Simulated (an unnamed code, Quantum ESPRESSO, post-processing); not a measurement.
# BN in line between two Mg chains: ballistic transmission, part 4 of 4

How well does the junction conduct in the ballistic limit? It is: BN in line between two Mg chains.

Quantum ESPRESSO 7.5; plane-wave DFT, PBE, GBRV ultrasoft pseudopotentials; cross-check by the unnamed code with PAW datasets.

So far. Step 2 (Ground state): The run needed 23 iterations to bring the estimated error under 1e-07 Ry; the largest force on any atom, held or free, is 1.00 eV/Å. Step 3 (Transmission with pwcond.x): At no point does T exceed the number of channels.

## Step 5: The same in the unnamed code

As a check, the same structure is run in the unnamed code.

Level of this step: plane-wave DFT, PBE, unnamed-code PAW (unnamed code).

File input.yaml:

```yaml
crystal:
  lattice:
    - [7.5, 0.0, 0.0]
    - [0.0, 7.5, 0.0]
    - [0.0, 0.0, 32.4936]
  atoms:
    - { symbol: Mg, position: [0.5, 0.5, 0.0] }
    - { symbol: Mg, position: [0.5, 0.5, 0.0923258734] }
    - { symbol: Mg, position: [0.5, 0.5, 0.1846517468] }
    - { symbol: Mg, position: [0.5, 0.5, 0.2769776202] }
    - { symbol: Mg, position: [0.5, 0.5, 0.3693034936] }
    - { symbol: B, position: [0.5, 0.5, 0.4372953443] }
    - { symbol: "N", position: [0.5, 0.5, 0.476687717] }
    - { symbol: Mg, position: [0.5, 0.5, 0.538370633] }
    - { symbol: Mg, position: [0.5, 0.5, 0.6306965064] }
    - { symbol: Mg, position: [0.5, 0.5, 0.7230223798] }
    - { symbol: Mg, position: [0.5, 0.5, 0.8153482532] }
    - { symbol: Mg, position: [0.5, 0.5, 0.9076741266] }
kpoints:
  mp_grid: { grid: [1, 1, 4] }
hamiltonian:
  xc: pbe
scf:
  occupations: { method: fermi_dirac, width: 0.1 }
  convergence: { dr2_threshold: 1.0e-08 }
output:
  transmission:
    leads: [[0, 1]]
    e_range: [-2.0, 2.0]
    de: 0.05
    kmesh: [1, 1]
    reduced_basis: true
  write_potential: true
  write_density: true
  volumetric_format: npy
  elf: true
```

Run with:

```sh
> dft run input.yaml --threads 2 --pin off --max-ram 4096MiB --backend cpu --events-out ev --progress --plain --runs-dir out
```

Numbers of over 12 decimals in the logs are rounded to 6 here.

What it wrote:

```text
Engine: dft, aarch64-unknown-linux-gnu
Pseudopotentials: kind: paw
Pseudopotential: Mg, paw, valence charge 10, recommended cutoff 420 eV (normal), Mg.paw
Pseudopotential: B, paw, valence charge 3, recommended cutoff 420 eV (normal), B.paw
Pseudopotential: N, paw, valence charge 5, recommended cutoff 420 eV (normal), N.paw
Functional definition: PBE
  parameter kappa = 0.804
  parameter beta = 0.066725
  exchange = pbe_x(kappa = kappa, mu = beta*pi^2/3)
  correlation = pbe_c(beta = beta)
Crystal: 12 atoms, lattice volume = 1827.765 Å³
Basis set: ecut = 420 eV, 35749 PW (Γ)
Bands: 66, of which v1, the nominal top of the filled ones, is band 54 counted from 1 (53 counted from 0)
Symmetry: 8 space group operations
Space group: P4mm (ITA 99), of the structure as read, at distance tolerance 1.2e-4 Å
k-points: 3 of 4 (time reversal used)
Non-local potential: Mg, projectors of the file, l = 0: 3, l = 1: 2, l = 2: 1
Non-local potential: B, projectors of the file, l = 0: 2, l = 1: 2, l = 2: 1
Non-local potential: N, projectors of the file, l = 0: 2, l = 1: 2, l = 2: 1
PAW form: soft (Blöchl's): semilocal exchange-correlation on the pseudo side does not see the compensation charge
PAW one-centre angular grid: Mg, 110 points (default); XC on 64 Gauss nodes
PAW one-centre angular grid: B, 110 points (default); XC on 64 Gauss nodes
PAW one-centre angular grid: N, 110 points (default); XC on 64 Gauss nodes
Initial density: superposition of atomic densities (neutral atoms: chi_scale 0, normalization atom), corrected by the library's trained network
Initial wavefunctions: pseudopotential atomic-orbital guess
Functional: x = pbe(κ = 0.804, μ = 0.219515), c = pbe(β = 0.066725)
SCF iter   1: F=—  HF=-19766.349687 eV  |F-HF|=—  |Δ(HF+E_count)|=         —  Δρ=3.53e-3  dr2=5.66e-1  ethr=1.77e-3  ⟨swp⟩=24.3  Hψ=1331  notcnv=0
preconditioner: auto → LDOS  [insulator: Δε(μ)=0.780 eV  Ē_g=3.647 eV  σ=0.100 eV  W_gap=0.95  n_scr=140 (ndim 8)  ℏωp=4.4 eV  f_vac=0.619  D(μ)=1.15/eV (n_scr^D=2)  ε∞_Penn≈2.5  β→1.0]
SCF iter   2: F=—  HF=-19766.363932 eV  |F-HF|=—  |Δ(HF+E_count)|=   1.42e-2  Δρ=2.58e-3  dr2=3.17e-1  ethr=5.24e-4  ⟨swp⟩=6.7  Hψ=392  notcnv=0
SCF iter   3: F=—  HF=-19766.305197 eV  |F-HF|=—  |Δ(HF+E_count)|=   5.87e-2  Δρ=1.61e-3  dr2=9.41e-2  ethr=2.94e-4  ⟨swp⟩=3.3  Hψ=361  notcnv=0
SCF iter   4: F=—  HF=-19766.294577 eV  |F-HF|=—  |Δ(HF+E_count)|=   1.06e-2  Δρ=1.01e-3  dr2=2.73e-2  ethr=8.72e-5  ⟨swp⟩=3.0  Hψ=246  notcnv=0
SCF iter   5: F=—  HF=-19766.290032 eV  |F-HF|=—  |Δ(HF+E_count)|=   4.54e-3  Δρ=1.82e-4  dr2=1.19e-3  ethr=2.53e-5  ⟨swp⟩=2.0  Hψ=258  notcnv=0
SCF iter   6: F=—  HF=-19766.290284 eV  |F-HF|=—  |Δ(HF+E_count)|=   2.52e-4  Δρ=5.28e-5  dr2=8.82e-5  ethr=1.10e-6  ⟨swp⟩=2.3  Hψ=246  notcnv=0
SCF iter   7: F=—  HF=-19766.290362 eV  |F-HF|=—  |Δ(HF+E_count)|=   7.78e-5  Δρ=1.16e-5  dr2=9.47e-6  ethr=8.17e-8  ⟨swp⟩=2.7  Hψ=263  notcnv=0
SCF iter   8: F=—  HF=-19766.290111 eV  |F-HF|=—  |Δ(HF+E_count)|=   2.50e-4  Δρ=2.01e-6  dr2=8.83e-7  ethr=8.77e-9  ⟨swp⟩=2.7  Hψ=259  notcnv=0
SCF iter   9: F=—  HF=-19766.290111 eV  |F-HF|=—  |Δ(HF+E_count)|=   8.23e-8  Δρ=7.94e-7  dr2=8.66e-8  ethr=8.17e-10  ⟨swp⟩=2.7  Hψ=258  notcnv=0
SCF iter  10: F=-19766.290111 eV  HF=-19766.290111 eV  |F-HF|=1.42e-9  |Δ(HF+E_count)|=   1.97e-9  Δρ=2.53e-7  dr2=4.10e-9  ethr=9.26e-12  ⟨swp⟩=12.3  Hψ=695  notcnv=0
SCF 1 converged in 10 iterations: F = -19766.290111 eV  dr2 = 4.10e-9
  greatest PAW one-centre occupation: 1.000 electrons in one spin orbital (limit 2), on the Mg atom at site 0 (counted from 0), in its partial waves of l = 0
transmission: 41 of 246 steps passed
transmission: 82 of 246 steps passed
[...]
transmission: 246 of 246 steps passed
WARN: The output density's exchange-correlation potential varies sharply where the density is thin. Do not read a vacuum level from v_tot or v_xc, or from such a field of the output density. On a cell that repeats whose density bears no net charge and no dipole along the vacuum's axis use v_es (v_loc + v_h of the components); under efield.dipole_correction with no amplitude use v_es + v_field, which holds any externa [...]
SCF converged after 10 iterations
Free energy (F): -19766.290111 eV
Harris-Foulkes:  -19766.290111 eV  (|F-HF|=1.42e-9)
Internal energy: -19766.204236 eV  (E = F + TS)
E sigma→0 (E₀):  -19766.247174 eV
Entropy (-TS):   -0.085876 eV (-7.156 meV/atom)
Fermi energy:    -1.427705 eV
--- Per-component energies (eV) ---
  E_band       = -4411.803878
  E_kinetic    = 905.035061
  E_local      = -26160.773478  (includes V_loc(G=0)·N_el)
  E_nonlocal   = 1025.333384
  E_hartree    = 10294.913671
  E_xc         = -356.118920
  E_vxc        = -453.319350  (∫ρ·V_xc dr)
  E_paw        = -3137.570714  (= ΣΔE_a)
  E_vpaw       = -317.906715  (= ΣTr[D̂ρ^β])
  E_aug_tail   = 0.000063  (compensation charges beyond the density's cutoff)
  E_ewald      = -2337.023303
  E_smearing   = -0.085876  (= −TS)
  E_closure    = 0.000000  (closes the sum)
  Σ components = -19766.290111   (vs F -19766.290111, Δ=0.00e0)
--- Band table (eV) ---
  k-point 0: bands = [... 50 lower, -3.4812, -2.8401, -2.3511, -1.7045, -1.0281, -1.0281, -0.8817, -0.8817, ... 8 higher]
  k-point 1: bands = [... 50 lower, -3.4297, -2.8901, -2.3038, -1.7338, -1.0285, -1.0285, -0.8796, -0.8796, ... 8 higher]
  k-point 2: bands = [... 50 lower, -3.3789, -2.9407, -2.2576, -1.7658, -1.0289, -1.0289, -0.8774, -0.8774, ... 8 higher]
--- Transmission ---
  basis      : 497 plane waves across, 41 finite elements along
  points     : 1, standing for a mesh of 1 x 1
  energies   : 81 from -2.000000 to 2.000000 eV about the Fermi level, 0.050000 eV apart; the leads are filled to 0.000000 eV, and channels, transmission and decay are at 0.000000 eV
  crystal 0  : Mg1, at the sites [0, 1], period 3.0000 Å, over 30.00 Å; its Hamiltonian steps by up to 10.2 meV
    offset         : up to 0.0000 Å between an atom of the period and one for which it stands
    channels       : 0.000000e0 a spin
    conductance    : none, the energies end too early or step too widely for 300 K: set another output.transmission.e_range or a lower de, or, where they end at an eighth of basis.ecutwfc, a higher one
    slowest decay  : 0.0176 /Å at (0.0000, 0.0000)
  junction   : crystal 0 to crystal 0, 1.50 to 30.99 Å
    transmission   : 0.000000e0 a spin
    error estimate : 0.000000e0 a spin from the reduction of the transverse basis, at the most 8.462483e-5 at 1.800000 eV
    conductance    : none, the energies end too early or step too widely for 300 K: set another output.transmission.e_range or a lower de, or, where they end at an eighth of basis.ecutwfc, a higher one
```

Run time: 58 s. Hardware: 2 threads of Arm Neoverse V2, shared host; peak memory 1.6 GiB; 1.8 min of CPU time.

Read from the output:

| Item | Value |
| --- | --- |
| free energy | -19766.2901 eV |
| energy at zero smearing | -19766.2472 eV |
| smearing term TS | 0.08588 eV |
| Fermi energy | -1.428 eV |
| symmetry operations | 8 |
| step of the lead's Hamiltonian over a period | 10.2 meV |

Per spin. Transmission against energy, zero at the Fermi level:

```
energy (eV)  transmission
      -2.00        0.0961
      -1.85        0.0892
      -1.70        0.0833
      -1.60        0.0798
      -1.45        0.0750
      -1.30        0.0707
      -1.15        0.0666
      -1.05        0.0640
      -0.90        0.0600
      -0.75        0.0557
      -0.60        0.0506
      -0.50        0.0467
      -0.35        0.0390
      -0.20        0.0276
      -0.05       0.00619
       0.00             0
       0.05             0
       0.20             0
       0.35             0
       0.50       0.00154
       0.60       0.00399
       0.75        0.0226
       0.90        0.0660
       1.05        0.0929
       1.15         0.112
       1.30         0.147
       1.45         0.190
       1.60         0.240
       1.70         0.277
       1.85         0.342
       2.00         0.422
```

Per spin. Table of open channels by energy, zero at the Fermi level:

energy (eV), open channels and a bar:
```
    -2.00       1.00 ########
    -1.90       1.00 ########
    -1.80       1.00 ########
    -1.70       1.00 ########
    -1.55       1.00 ########
    -1.45       1.00 ########
    -1.35       1.00 ########
    -1.25       1.00 ########
    -1.15       1.00 ########
    -1.05       1.00 ########
    -0.90       1.00 ########
    -0.80       1.00 ########
    -0.70       1.00 ########
    -0.60       1.00 ########
    -0.50       1.00 ########
    -0.40       1.00 ########
    -0.25       1.00 ########
    -0.15       1.00 ########
    -0.05       1.00 ########
     0.00       0.00 
     0.05       0.00 
     0.15       0.00 
     0.25       0.00 
     0.40       2.00 ###############
     0.50       2.00 ###############
     0.60       2.00 ###############
     0.70       2.00 ###############
     0.80       3.00 ######################
     0.90       3.00 ######################
     1.05       3.00 ######################
     1.15       3.00 ######################
     1.25       3.00 ######################
     1.35       3.00 ######################
     1.45       3.00 ######################
     1.55       3.00 ######################
     1.70       3.00 ######################
     1.80       4.00 ##############################
     1.90       4.00 ##############################
     2.00       4.00 ##############################
```

Valence density in the ca plane at fractional y = 0.500, with atoms of Mg and B and N within 0.2 Å of it. It is the smooth field of the valence electrons, not physical close to the nuclei.

Ten steps, logarithmic in the rise over the least value, from '0' (0 e/Å³) to '9' (25 e/Å³), each cell a mean:
```
00000000000000000000000000000000000000000000
00000000000000000000000000000000000000000000
00000000000000000000000000000000000000000000
00000000000000000000000000000000000000000000
00000000000000000000000000000000000000000000
00000000000000000000000000000000000000000000
00000000000000000000000000000000000000000000
00110000001110000011101111122221001100000011
13663100025741000146521222234442146621001366
15996111148972111279831232355553279941111599
14885111137862111168731222345542158841111488
01331000012420000024311122223321113310000133
00000000000000000000000011111110000000000000
00000000000000000000000000000000000000000000
00000000000000000000000000000000000000000000
00000000000000000000000000000000000000000000
00000000000000000000000000000000000000000000
00000000000000000000000000000000000000000000
00000000000000000000000000000000000000000000
00000000000000000000000000000000000000000000
```
Columns run along c (16.0 Å, from fractional 0.16 to 0.65 of the cell), rows up along a (7.5 Å). Atoms in or near the plane, at fractional coordinates: Mg at (0.18, 0.50), Mg at (0.28, 0.50), Mg at (0.37, 0.50), B at (0.44, 0.50), N at (0.48, 0.50), Mg at (0.54, 0.50), Mg at (0.63, 0.50).

Electrostatic potential energy in the ca plane at fractional y = 0.500, with atoms of Mg and B and N within 0.2 Å of it. With pseudopotentials it is smooth inside the atoms' cores, unlike the true potential.

Ten even steps from '0' (-62 eV) to '9' (3 eV), each cell a mean:
```
99999999999999999999999999999999999999999999
99999999999999999999999999999999999999999999
99999999999999999999999999999999999999999999
99999999999999999999999999999999999999999999
99999999999999999999999999999999999999999999
99999999999999999999999999999999999999999999
99889999998889999988899999999999998899999988
88778899987778999877789998899999987789998877
86225899873147999741378863474369851268998622
83002799850016898610058830140038710048997300
84003799861027898720168841252148830058998400
87557899876568999865689986787789875578998755
98888999988889999988889999999999988889999888
99999999999999999999999999999999999999999999
99999999999999999999999999999999999999999999
99999999999999999999999999999999999999999999
99999999999999999999999999999999999999999999
99999999999999999999999999999999999999999999
99999999999999999999999999999999999999999999
99999999999999999999999999999999999999999999
```
Columns run along c (16.0 Å, from fractional 0.16 to 0.65 of the cell; values clipped at the 3rd and 97th percentile), rows up along a (7.5 Å). Atoms in or near the plane, at fractional coordinates: Mg at (0.18, 0.50), Mg at (0.28, 0.50), Mg at (0.37, 0.50), B at (0.44, 0.50), N at (0.48, 0.50), Mg at (0.54, 0.50), Mg at (0.63, 0.50).

## Step 6: All levels side by side

All levels:

```
                   step  T at the Fermi level (per spin)  conductance (G0)  r.m.s. T(E) from the first  CPU time of the step (s)  peak memory (GiB)
                unnamed                                0                 -                           0                     110.2                1.6
                 pwcond                                0                 0                     0.02077                         -                  -
pwcond, changed setting                                0                 0                     0.01957                         -                  -
```

Per spin. Transmission against energy, zero at the Fermi level:

```
energy (eV)  unnamed   pwcond  pwcond, changed setting
      -2.00   0.0961   0.0909                   0.0914
      -1.90   0.0914   0.0862                   0.0866
      -1.80   0.0872   0.0817                   0.0821
      -1.70   0.0833   0.0777                   0.0780
      -1.60   0.0798   0.0742                   0.0745
      -1.50   0.0766   0.0714                   0.0715
      -1.40   0.0735   0.0691                   0.0692
      -1.20   0.0679   0.0653                   0.0654
      -1.10   0.0653   0.0635                   0.0635
      -1.00   0.0627   0.0613                   0.0614
      -0.90   0.0600   0.0587                   0.0588
      -0.80   0.0572   0.0555                   0.0557
      -0.70   0.0541   0.0516                   0.0518
      -0.60   0.0506   0.0469                   0.0472
      -0.50   0.0467   0.0413                   0.0416
      -0.40   0.0419   0.0344                   0.0348
      -0.30   0.0358   0.0254                   0.0261
      -0.20   0.0276   0.0127                   0.0138
      -0.10   0.0153        0                        0
       0.00        0        0                        0
       0.10        0        0                        0
       0.20        0        0                        0
       0.30        0   3.1e-4                   2.9e-4
       0.40   3.7e-4  0.00123                  0.00116
       0.50  0.00154  0.00356                  0.00342
       0.60  0.00399  0.00740                  0.00718
       0.70  0.00833   0.0453                   0.0426
       0.80   0.0425   0.0652                   0.0637
       0.90   0.0660   0.0828                   0.0815
       1.00   0.0840    0.102                    0.100
       1.10    0.102    0.118                    0.117
       1.20    0.123    0.109                    0.111
       1.40    0.175    0.206                    0.205
       1.50    0.205    0.232                    0.230
       1.60    0.240    0.266                    0.264
       1.70    0.277    0.309                    0.307
       1.80    0.319    0.359                    0.356
       1.90    0.367    0.416                    0.413
       2.00    0.422    0.481                    0.477
```

## Step 7: Outcome

```json
{
 "conductance by pwcond, in doubt": "0 G₀",
 "conductance by the unnamed code": "0 G₀"
}
```

What this shows: pwcond (PBE, GBRV ultrasoft) gives 0 G₀ and the unnamed code (PAW) 0 G₀ a cell at the Fermi level; both codes find a gap in the lead at the Fermi level, so the value says nothing about the junction. No independent third code was run. In the second code the Fermi level lies in a gap of the lead, so a small shift of that gap decides the value. A band edge of the second code's lead lies within 0.06 eV of the Fermi level, so the channel count there hangs on small shifts and on temperature. The geometry is as built, not relaxed, and the leads are short.

[Logs are printed without paths, hosts, clocks, repeated set-up lines and the standing remarks that a program may print on its own settings, such as how far it seeks lower states.]

[Hosts, paths, dates, database ids (printed as entryN), source tags and the programs' standing remarks are cut or masked in the printed files.]

[Maps of the electrostatic potential energy from the unnamed code leave out the sawtooth potential of an applied field or a dipole correction, so their vacuum need not be flat; planar profiles and work functions include it.]
